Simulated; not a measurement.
# Slab bands of 1T-BiTeBr, 3 layers, part 2 of 3

Wanted: the bands of 1T-BiTeBr, 3 layers, and its levels against the vacuum.

Plane-wave DFT, LDA, built-in PAW (the session's first sound run).

So far. Step 2 (Relaxing the slab): The lattice constant a goes from 4.296 to 4.230 Å.

## Step 3: Bands and layer weights

Projections on the atoms tell how each level spreads over the atomic layers. In a slab this thin or layered, weight on the outer layers doesn't make a level a surface state.

The cell differs from the one that the last finished run ended in (c 62.632 → 33.263 Å).

input.yaml reads:

```yaml
crystal:
  lattice:
    - [4.2300867591, 0.0, 0.0]
    - [-2.1150433796, 3.6633625936, 0.0]
    - [0.0, 0.0, 33.2626922759]
  atoms:
    - { symbol: Br, position: [0.6666666667, 0.3333333333, 0.2555415518] }
    - { symbol: Bi, position: [0.0, 0.0, 0.3090748753] }
    - { symbol: Te, position: [0.3333333333, 0.6666666667, 0.3614751836] }
    - { symbol: Br, position: [0.6666666667, 0.3333333333, 0.446717797] }
    - { symbol: Bi, position: [0.0, 0.0, 0.5008341301] }
    - { symbol: Te, position: [0.3333333333, 0.6666666667, 0.5531412023] }
    - { symbol: Br, position: [0.6666666667, 0.3333333333, 0.6383842748] }
    - { symbol: Bi, position: [0.0, 0.0, 0.6923349954] }
    - { symbol: Te, position: [0.3333333333, 0.6666666667, 0.7444584482] }
kpoints:
  mp_grid: { grid: [12, 12, 1] }
  band_path:
    path: [[0, 0, 0], [0.5, 0, 0], [0.33333333, 0.33333333, 0], [0, 0, 0]]
    npoints: 24
hamiltonian:
  xc: lda
scf:
  occupations: { method: fermi_dirac, width: 0.05 }
  convergence: { dr2_threshold: 1.0e-09 }
efield:
  axis: 3
  dipole_correction: true
  ramp_position: 0.97
  ramp_width: 0.06
output:
  fatbands: true
  dos: { projected: true, e_range: [-8, 5] }
  write_potential: true
  write_density: true
  volumetric_format: npy
  elf: true
```

Command:

```
$ dft run input.yaml --threads 4 --pin off --max-ram 12288MiB --backend cpu --events-out ev --progress --plain --runs-dir out
```

Numbers of over 12 decimals in the logs are rounded to 6 here.

The program printed:

```text
[...]
Crystal: 9 atoms, lattice volume = 515.450 Å³
Basis set: ecut = 420 eV, 10041 PW (Γ)
Bands: 69, of which v1, the nominal top of the filled ones, is band 57 counted from 1 (56 counted from 0)
Symmetry: 6 space group operations
[...]
k-points: 19 of 144 (time reversal used)
[...]
SCF iter   1: F=—  HF=-64824.571964 eV  |F-HF|=—  |Δ(HF+E_count)|=         —  Δρ=3.27e-3  dr2=1.23e-1  ethr=1.77e-3  p=0.177 e·Å  D=6.23e-2 V/Å  ΔV_dip=-2.07 eV  dr2_dipole=7.49e-3  V_vac-E_F(+/−)=4.45/6.52 eV  ⟨swp⟩=11.4  Hψ=6714  notcnv=0  defer=9
efield: sawtooth ramp at fractional position 0.9700 (set: `efield.ramp_position`, or a place that a band, a saddle search or an elastic batch's reference lends), width 0.0600; the density the first Hamiltonian is built on has a dipole p = 0.177 e·Å; the dipole correction subtracts the counter field D = 6.23e-2 V/Å, which shifts the + side's vacuum level by -2.07 eV against the − side's; the planar-averaged density in the ramp window peaks in size at 2.4e-6 e/Å³
[...]
SCF iter   2: F=—  HF=-64824.565760 eV  |F-HF|=—  |Δ(HF+E_count)|=   6.20e-3  Δρ=2.14e-3  dr2=1.03e-1  ethr=1.08e-4  p=0.135 e·Å  D=4.74e-2 V/Å  ΔV_dip=-1.58 eV  dr2_dipole=3.84e-2  V_vac-E_F(+/−)=4.56/6.14 eV  ⟨swp⟩=3.0  Hψ=2033  notcnv=0  defer=52
[...]
SCF iter  13: F=-64824.551158 eV  HF=-64824.551158 eV  |F-HF|=9.39e-10  |Δ(HF+E_count)|=  1.46e-10  Δρ=1.74e-7  dr2=8.78e-10  ethr=1.00e-12  p=0.171 e·Å  D=6.02e-2 V/Å  ΔV_dip=-2.00 eV  dr2_dipole=1.69e-10  V_vac-E_F(+/−)=4.33/6.33 eV  ⟨swp⟩=11.3  Hψ=4372  notcnv=0
SCF 1 converged in 13 iterations: F = -64824.551158 eV  dr2 = 8.78e-10
[...]
NSCF: frozen V_eff on 73 k-points
efield: sawtooth ramp at fractional position 0.9700 (kept from the solve that this one continues, or follows in the run), width 0.0600; the density the first Hamiltonian is built on has a dipole p = 0.171 e·Å; the dipole correction subtracts the counter field D = 6.02e-2 V/Å, which shifts the + side's vacuum level by -2.00 eV against the − side's; the planar-averaged density in the ramp window peaks in size at 1.1e-6 e/Å³
[...]
SCF converged after 13 iterations
Free energy (F): -64824.551158 eV
[...]
Internal energy: -64824.550486 eV  (E = F + TS)
E sigma→0 (E₀):  -64824.550822 eV
Entropy (-TS):   -0.000673 eV (-0.075 meV/atom)
Fermi energy:    1.928266 eV
Dipole field:    D = 0.060198 V/Å  (p = 0.171479 e·Å, saw-weighted, corrected)
Work function:   Φ+ = 4.3280 eV   Φ− = 6.3303 eV
Levels:          The Fermi level and band energies are counted from a zero that moves with the ramp; work functions are not
[...]
--- Band table (eV; the first three rows and the last of 19) ---
  k-point 0: bands = [... 53 lower, 0.7598, 1.4249, 1.4249, 1.4922, 2.0422, 2.7315, 2.9455, 2.9455, ... 8 higher]
  k-point 1: bands = [... 53 lower, 0.8407, 1.1953, 1.3678, 1.6394, 2.3359, 2.9056, 3.0660, 3.0873, ... 8 higher]
  k-point 2: bands = [... 53 lower, 0.7226, 0.9839, 1.2361, 1.6250, 2.5185, 3.2430, 3.3419, 3.4517, ... 8 higher]
  k-point 18: bands = [... 53 lower, 0.3883, 0.4430, 0.7430, 1.2399, 3.1597, 4.0758, 4.1070, 4.3870, ... 8 higher]
```

It took 2.2 min on 4 threads of Arm Neoverse V1, shared host; peak memory 2.1 GiB; 8.6 min of CPU time.

This step gave:

| Property | Result |
| --- | --- |
| energy at zero smearing | -64824.5508 eV |
| dipole along the normal | 0.1715 e·Å |
| gap along the path | 0.3670 eV |
| smallest direct gap along the path | 0.5342 eV |
| step between the vacuum levels | -2.002 eV |
| ionisation energy, upper face | 4.581 eV |
| electron affinity, upper face | 4.214 eV |
| ionisation energy, lower face | 6.583 eV |
| gap, the smaller of path and mesh | 0.3670 eV |

The density of states has structure finer than the step of the table below, so its rows give means over 0.25 eV, whole bins alone (the curve runs from -8 to 2.1 eV). Peaks (eV: height): -3.960: 13.6, -3.110: 14.0, -2.820: 23.9, -2.430: 18.9, -2.200: 13.0, -1.910: 12.9, -1.130: 16.7.

The density of states by energy, zero at the Fermi level of the run, which the smearing sets inside the gap; means over each step:

| energy (eV) | density of states (states/eV a cell) |
| --- | --- |
| -6.00 | 0 |
| -5.75 | 0.763 |
| -5.50 | 2.72 |
| -5.25 | 1.71 |
| -5.00 | 4.13 |
| -4.75 | 5.15 |
| -4.50 | 6.01 |
| -4.25 | 7.79 |
| -4.00 | 8.34 |
| -3.75 | 7.82 |
| -3.50 | 7.23 |
| -3.25 | 7.39 |
| -3.00 | 10.3 |
| -2.75 | 10.5 |
| -2.50 | 8.64 |
| -2.25 | 8.72 |
| -2.00 | 9.18 |
| -1.75 | 7.46 |
| -1.50 | 7.09 |
| -1.25 | 8.28 |
| -1.00 | 7.34 |
| -0.75 | 4.82 |
| -0.50 | 2.75 |
| -0.25 | 1.59 |
| 0.00 | 0.00105 |
| 0.25 | 0.131 |
| 0.50 | 0.465 |
| 0.75 | 1.79 |
| 1.00 | 2.87 |
| 1.25 | 4.75 |
| 1.50 | 4.20 |
| 1.75 | 6.21 |

Projected DOS per atom over height of the atomic layer and energy from the Fermi level. Layers: Br Bi Te Br Bi Te Br Bi Te from below.

Ten even steps from '0' (0.00 states/eV) to '9' (2.35 states/eV), each cell a mean:
```
010163185
000031173
000000152
000000010
000000000
226000000
529203000
718427001
302428326
711416428
832401418
642621505
332832511
332532731
000332732
000111431
000000332
000000000
000000000
000000000
000000000
000000000
```
Columns: height of the atomic layer (Å) from 8.5 to 24.8 (not evenly spaced); rows upwards: energy from the Fermi level (eV) from -7.96 to 2.04.

Shares of the projected weight; 9 atomic layers. Electronic bands along the path, in eV, zero at the Fermi level of the run, which the smearing sets inside the gap:

| point | band 54 | band 55 | band 56 | band 57 | band 58 | band 59 | band 60 | band 61 |
| --- | --- | --- | --- | --- | --- | --- | --- | --- |
| Γ | -1.17 | -0.50 | -0.50 | -0.44 | 0.11 | 0.80 | 1.02 | 1.02 |
| halfway | -1.34 | -1.16 | -0.84 | -0.50 | 0.64 | 1.46 | 1.68 | 2.01 |
| M | -1.79 | -1.43 | -1.07 | -0.97 | 0.91 | 1.66 | 1.90 | 1.95 |
| halfway | -1.68 | -1.41 | -1.13 | -0.77 | 1.49 | 1.66 | 2.06 | 2.36 |
| K | -1.54 | -1.49 | -1.19 | -0.69 | 1.23 | 2.15 | 2.18 | 2.46 |
| halfway | -1.35 | -1.12 | -1.02 | -0.38 | 1.21 | 1.38 | 1.89 | 2.03 |
| Γ | -1.17 | -0.50 | -0.50 | -0.44 | 0.11 | 0.80 | 1.02 | 1.02 |

Of the projections kept (top two layers, bottom two layers, interior), the largest for each band there; the rest of the weight can lie on other orbitals:

| point | band 54 | band 55 | band 56 | band 57 | band 58 | band 59 | band 60 | band 61 |
| --- | --- | --- | --- | --- | --- | --- | --- | --- |
| Γ | interior 0.81 | interior 0.72 | interior 0.72 | interior 0.73 | top two layers 0.73 | interior 0.86 | top two layers 0.93 | top two layers 0.93 |
| M | interior 0.80 | interior 0.54 | interior 0.56 | interior 0.64 | top two layers 0.78 | interior 0.83 | top two layers 0.68 | top two layers 0.84 |
| K | interior 0.52 | interior 0.88 | interior 0.63 | bottom two layers 0.51 | top two layers 0.71 | interior 0.75 | top two layers 0.75 | top two layers 0.83 |
| Γ | interior 0.81 | interior 0.72 | interior 0.72 | interior 0.73 | top two layers 0.73 | interior 0.86 | top two layers 0.93 | top two layers 0.93 |

Surface states, by row:

| point | level (eV from the Fermi level) | share on the top two layers | share on the bottom two layers |
| --- | --- | --- | --- |
| Γ | -2.139 | 0.7714 | 0.0992 |
| Γ | -2.014 | 0.09791 | 0.785 |
| Γ | -1.942 | 3.02e-6 | 0.9865 |
| Γ | -1.942 | 3.02e-6 | 0.9865 |
| Γ | -1.815 | 0.9312 | 5.07e-6 |
| Γ | -1.815 | 0.9312 | 5.07e-6 |
| Γ | 0.1139 | 0.7318 | 0.01691 |
| Γ | 1.017 | 0.9274 | 1.25e-4 |
| Γ | 1.017 | 0.9274 | 1.25e-4 |
| M | -2.953 | 0.05288 | 0.694 |
| M | -2.875 | 8.36e-4 | 0.8462 |
| M | 0.9102 | 0.776 | 0.006256 |
| M | 1.946 | 0.8438 | 0.001367 |

Electrostatic potential energy in the ca plane at fractional y = 0.000, with atoms of Bi within 0.2 Å of it. With pseudopotentials it is smooth inside the atoms' cores, unlike the true potential.

Ten even steps from '0' (-72 eV) to '9' (8 eV), each cell a mean:
```
99999999999999999999986100168999999999973000
99999999999999999999998522579999999999986323
99999999999999999999999877899999999999998778
99999999999999999999999999999999999999999999
99999999999999999999999999999999999999999999
99999999999999999999999999999899999999999999
99999999999999999999999999999999999999999999
99999999999999999999999988899999999999999888
99999999999999999999998755789999999999998656
99999999999999999999997300378999999999985101
99999999999999999999986100058999999999973000
```
Columns run along c (16.0 Å, from fractional 0.04 to 0.52 of the cell; values clipped at the 3rd and 97th percentile), rows up along a (4.2 Å). Atoms in or near the plane, at fractional coordinates: Bi at (0.31, 0.00), Bi at (0.50, 0.00).

ELF in the ca plane at fractional y = 0.000, with atoms of Bi within 0.2 Å of it. It is the smooth field of the valence electrons, not physical close to the nuclei.

Ten even steps from '0' (0.00) to '9' (0.77), each cell a mean:
```
00000000000000000000146411353110000000355212
00000000000000000000135654543221000001245545
00000000000000001233323455445554200133224554
00000000000000013578752223457887311377532233
00000000000000024799984112467888511589852113
00000000000000025799985211467788511599962113
00000000000000014689863112467888411488742123
00000000000000002356532344456776300255323444
00000000000000000111124555544432100011235555
00000000000000000000135532443210000000255323
00000000000000000000246322353100000001455131
```
Columns run along c (16.0 Å, from fractional 0.04 to 0.52 of the cell), rows up along a (4.2 Å). Atoms in or near the plane, at fractional coordinates: Bi at (0.31, 0.00), Bi at (0.50, 0.00).

Valence density in the ca plane at fractional y = 0.000, with atoms of Bi within 0.2 Å of it. It is the smooth field of the valence electrons, not physical close to the nuclei.

Ten steps, logarithmic in the rise over the least value, from '0' (0.0 e/Å³) to '9' (7.6 e/Å³), each cell a mean:
```
00000000000000000000125899853110000000247999
00000000000000000000124677642110000001135777
00000000000000000011122344332211000011123444
00000000000000000012222222222222111122222222
00000000000000000122322111223332111223221111
00000000000000000123322111123332111223321111
00000000000000000112222111222322111122221112
00000000000000000011222233322221100112222333
00000000000000000001123466432211000001124565
00000000000000000000124788752110000001236898
00000000000000000000135899863100000000247999
```
Columns run along c (16.0 Å, from fractional 0.04 to 0.52 of the cell), rows up along a (4.2 Å). Atoms in or near the plane, at fractional coordinates: Bi at (0.31, 0.00), Bi at (0.50, 0.00).

The gap is 0.37 eV, with the valence edge 4.58 eV and the conduction edge 4.21 eV under the upper vacuum level. Spin-orbit coupling is still left out here.

## Step 4: With spin-orbit coupling

This step: plane-wave DFT, PBE, fully relativistic PAW with spin-orbit coupling.

Heavy atoms split their bands by spin-orbit coupling, so the bands are run again with fully relativistic files.

input.yaml, the sections that differ from step 3:

```yaml
hamiltonian:
  xc: pbe
  pseudopotentials: { kind: paw_fr }
magnetization:
  noncollinear: true
  spin_orbit: true
scf:
  occupations: { method: fermi_dirac, width: 0.05 }
  convergence: { dr2_threshold: 1.0e-08 }
output:
  fatbands: true
  write_potential: true
  write_density: true
  volumetric_format: npy
kpoints:
  mp_grid: { grid: [12, 12, 1] }
  band_path:
    path: [[0, 0, 0], [0.5, 0, 0], [0.33333333, 0.33333333, 0], [0, 0, 0]]
    npoints: 14
# crystal, efield: as in step 3
```

The program printed:

```text
[...]
non-collinear run that drives no moment, with spin-orbit: no starting moment large enough to seed its density (crystal.atoms[].spin), no starting occupations that ask for one, no magnetisation constraint and no magnetic field, so the semilocal B_xc is pinned to zero
Crystal: 9 atoms, lattice volume = 515.450 Å³
Basis set: ecut = 420 eV, 10041 PW (Γ)
Bands: 138, of which v1, the nominal top of the filled ones, is band 114 counted from 1 (113 counted from 0)
Symmetry: 6 space group operations + 6 with time reversal
[...]
k-points: 19 of 144 (time reversal used)
Projection manifold: j_resolved (fully-relativistic pseudo-atomic orbitals)
[...]
SCF iter   1: F=—  HF=-66618.107008 eV  |F-HF|=—  |Δ(HF+E_count)|=         —  Δρ=1.50e-2  dr2=2.87e0  dr2_m=0.00e0 (ungated)  ethr=2.56e-3  |M|=0.00e0 ∫|m|=0.00e0 μB  |m|>n=0.0e0 m-floor=0.0e0 τ_xc=0.0e0  β_m=0.30  p=-0.000 e·Å  D=-9.81e-8 V/Å  ΔV_dip=0.00 eV  dr2_dipole=3.73e-1  V_vac-E_F(+/−)=5.22/5.22 eV  ⟨swp⟩=4.8  Hψ=16240  notcnv=0  defer=4
[...]
spin=Noncollinear: Resta preconditioning applied to the charge; magnetization (m_x, m_y, m_z) channels mix plain (no charge-response kernel on spin).
SCF iter   2: F=—  HF=-66617.559810 eV  |F-HF|=—  |Δ(HF+E_count)|=   5.47e-1  Δρ=9.30e-3  dr2=1.11e0  dr2_m=0.00e0 (ungated)  ethr=2.52e-3  |M|=0.00e0 ∫|m|=0.00e0 μB  |m|>n=0.0e0 m-floor=0.0e0 τ_xc=0.0e0  β_m=0.68  p=0.167 e·Å  D=5.87e-2 V/Å  ΔV_dip=-1.95 eV  dr2_dipole=2.22e-1  V_vac-E_F(+/−)=4.31/6.27 eV  ⟨swp⟩=2.6  Hψ=4425  notcnv=0  defer=131
[...]
spin=Noncollinear: LDOS preconditioning applied to the charge; magnetization (m_x, m_y, m_z) channels mix plain (no charge-response kernel on spin).
SCF iter   3: F=—  HF=-66617.543745 eV  |F-HF|=—  |Δ(HF+E_count)|=   1.61e-2  Δρ=5.46e-3  dr2=9.01e-1  dr2_m=0.00e0 (ungated)  ethr=9.71e-4  |M|=0.00e0 ∫|m|=0.00e0 μB  |m|>n=0.0e0 m-floor=0.0e0 τ_xc=0.0e0  β_m=0.61  p=0.153 e·Å  D=5.36e-2 V/Å  ΔV_dip=-1.78 eV  dr2_dipole=3.69e-2  V_vac-E_F(+/−)=4.49/6.28 eV  ⟨swp⟩=3.5  Hψ=4160  notcnv=0  defer=284
[...]
SCF iter  13: F=-66617.426923 eV  HF=-66617.426923 eV  |F-HF|=5.22e-9  |Δ(HF+E_count)|=   4.52e-8  Δρ=9.87e-7  dr2=3.04e-9  dr2_m=0.00e0 (ungated)  ethr=8.77e-12  |M|=0.00e0 ∫|m|=0.00e0 μB  |m|>n=0.0e0 m-floor=0.0e0 τ_xc=0.0e0  p=0.160 e·Å  D=5.61e-2 V/Å  ΔV_dip=-1.86 eV  dr2_dipole=1.43e-12  V_vac-E_F(+/−)=4.30/6.16 eV  ⟨swp⟩=16.1  Hψ=11869  notcnv=0
SCF 1 converged in 13 iterations: F = -66617.426923 eV  dr2 = 3.04e-9
[...]
SCF converged after 13 iterations
Magnetization: |M| = 0.0000 μB,  M = (+0.0000, +0.0000, +0.0000) μB
Absolute magnetization: 0.0000 μB (∫|m|)
  site 0: m = (+0.0000, +0.0000, +0.0000) μB, |m| = 0.0000 μB  (R = 1.25 Å)
  site 1: m = (+0.0000, +0.0000, +0.0000) μB, |m| = 0.0000 μB  (R = 1.24 Å)
  site 2: m = (+0.0000, +0.0000, +0.0000) μB, |m| = 0.0000 μB  (R = 1.24 Å)
  site 3: m = (+0.0000, +0.0000, +0.0000) μB, |m| = 0.0000 μB  (R = 1.25 Å)
  site 4: m = (+0.0000, +0.0000, +0.0000) μB, |m| = 0.0000 μB  (R = 1.24 Å)
  site 5: m = (+0.0000, +0.0000, +0.0000) μB, |m| = 0.0000 μB  (R = 1.24 Å)
  site 6: m = (+0.0000, +0.0000, +0.0000) μB, |m| = 0.0000 μB  (R = 1.25 Å)
  site 7: m = (+0.0000, +0.0000, +0.0000) μB, |m| = 0.0000 μB  (R = 1.24 Å)
  site 8: m = (+0.0000, +0.0000, +0.0000) μB, |m| = 0.0000 μB  (R = 1.24 Å)
Free energy (F): -66617.426923 eV
[...]
Internal energy: -66617.420583 eV  (E = F + TS)
E sigma→0 (E₀):  -66617.423753 eV
Entropy (-TS):   -0.006340 eV (-0.704 meV/atom)
Fermi energy:    2.059022 eV
Dipole field:    D = 0.056059 V/Å  (p = 0.159687 e·Å, saw-weighted, corrected)
Work function:   Φ+ = 4.2969 eV   Φ− = 6.1616 eV
[...]
--- Band table (eV; the first three rows and the last of 19) ---
  k-point 0: bands = [... 110 lower, 1.8042, 1.8042, 1.8853, 1.8853, 2.0000, 2.0000, 2.4112, 2.4112, ... 20 higher]
  k-point 1: bands = [... 110 lower, 1.5742, 1.6394, 1.9374, 2.0017, 2.0837, 2.2503, 2.6235, 2.7327, ... 20 higher]
  k-point 2: bands = [... 110 lower, 1.3283, 1.3682, 1.8716, 1.9068, 2.3906, 2.5664, 2.9605, 3.1370, ... 20 higher]
  k-point 18: bands = [... 110 lower, 0.8348, 0.8845, 1.3929, 1.4684, 3.0077, 3.7772, 3.7869, 3.9469, ... 20 higher]
```

The job ended after 13 min (4 threads; peak memory 5.9 GiB).

This step gave:

```yaml
energy_at_zero_smearing: -66617.4238 eV
work_function_upper_face: 4.297 eV
work_function_lower_face: 6.162 eV
dipole_along_the_normal: 0.1597 e·Å
step_between_the_vacuum_levels: -1.865 eV
```

Shares of the projected weight; 9 atomic layers. The electronic bands at the labelled points (eV, zero at the Fermi level):

| point | band 111 | band 112 | band 113 | band 114 | band 115 | band 116 | band 117 | band 118 |
| --- | --- | --- | --- | --- | --- | --- | --- | --- |
| Γ | -0.25 | -0.25 | -0.17 | -0.17 | -0.06 | -0.06 | 0.35 | 0.35 |
| halfway | -0.94 | -0.85 | -0.37 | -0.35 | 0.43 | 0.83 | 1.09 | 1.42 |
| M | -1.17 | -1.17 | -0.75 | -0.75 | 0.89 | 0.89 | 1.46 | 1.46 |
| halfway | -1.11 | -1.02 | -0.78 | -0.64 | 1.08 | 1.46 | 1.63 | 1.93 |
| K | -1.22 | -1.17 | -0.67 | -0.59 | 0.95 | 1.72 | 1.73 | 1.89 |
| halfway | -0.92 | -0.85 | -0.39 | -0.30 | 0.81 | 1.09 | 1.34 | 1.56 |
| Γ | -0.25 | -0.25 | -0.17 | -0.17 | -0.06 | -0.06 | 0.35 | 0.35 |

Of the projections kept (top two layers, bottom two layers, interior), the largest for each band there; the rest of the weight can lie on other orbitals:

| point | band 111 | band 112 | band 113 | band 114 | band 115 | band 116 | band 117 | band 118 |
| --- | --- | --- | --- | --- | --- | --- | --- | --- |
| Γ | interior 0.49 | interior 0.49 | interior 0.80 | interior 0.80 | interior 0.57 | interior 0.57 | interior 0.91 | interior 0.91 |
| M | bottom two layers 0.55 | bottom two layers 0.55 | interior 0.66 | interior 0.66 | top two layers 0.79 | top two layers 0.79 | interior 0.85 | interior 0.85 |
| K | interior 0.61 | interior 0.69 | bottom two layers 0.55 | bottom two layers 0.52 | top two layers 0.70 | top two layers 0.74 | interior 0.73 | top two layers 0.68 |
| Γ | interior 0.49 | interior 0.49 | interior 0.80 | interior 0.80 | interior 0.57 | interior 0.57 | interior 0.91 | interior 0.91 |

Surface states, by row:

| point | level (eV from the Fermi level) | share on the top two layers | share on the bottom two layers |
| --- | --- | --- | --- |
| Γ | -1.724 | 0.006778 | 0.7395 |
| Γ | -1.724 | 0.006778 | 0.7395 |
| Γ | -1.675 | 0 | 0.9937 |
| Γ | -1.675 | 0 | 0.9937 |
| Γ | -1.454 | 0.9011 | 0.001127 |
| Γ | -1.454 | 0.9011 | 0.001127 |
| Γ | -1.183 | 0.9651 | 0 |
| Γ | -1.183 | 0.9651 | 0 |
| Γ | 1.326 | 0.8791 | 9.58e-4 |
| Γ | 1.326 | 0.8791 | 9.58e-4 |
| Γ | 1.987 | 0.9228 | 2.48e-4 |
| Γ | 1.987 | 0.9228 | 2.48e-4 |
| K | 1.718 | 0.7411 | 0.01061 |
| M | -2.552 | 0.06439 | 0.6863 |
| M | -2.552 | 0.06439 | 0.6863 |
| M | 0.8938 | 0.7899 | 0.005349 |
| M | 0.8938 | 0.7899 | 0.005349 |

The work function of the upper face is 4.30 eV.

(Continued in part 3 of 3.)

[Logs are printed without paths, hosts, clocks, repeated set-up lines and the standing remarks that a program may print on its own settings, such as how far it seeks lower states.]

[Hosts, paths, dates, database ids (printed as entryN), source tags and the programs' standing remarks are cut or masked in the printed files.]

[Maps of the electrostatic potential energy from the program leave out the sawtooth potential of an applied field or a dipole correction, so their vacuum need not be flat; planar profiles and work functions include it.]
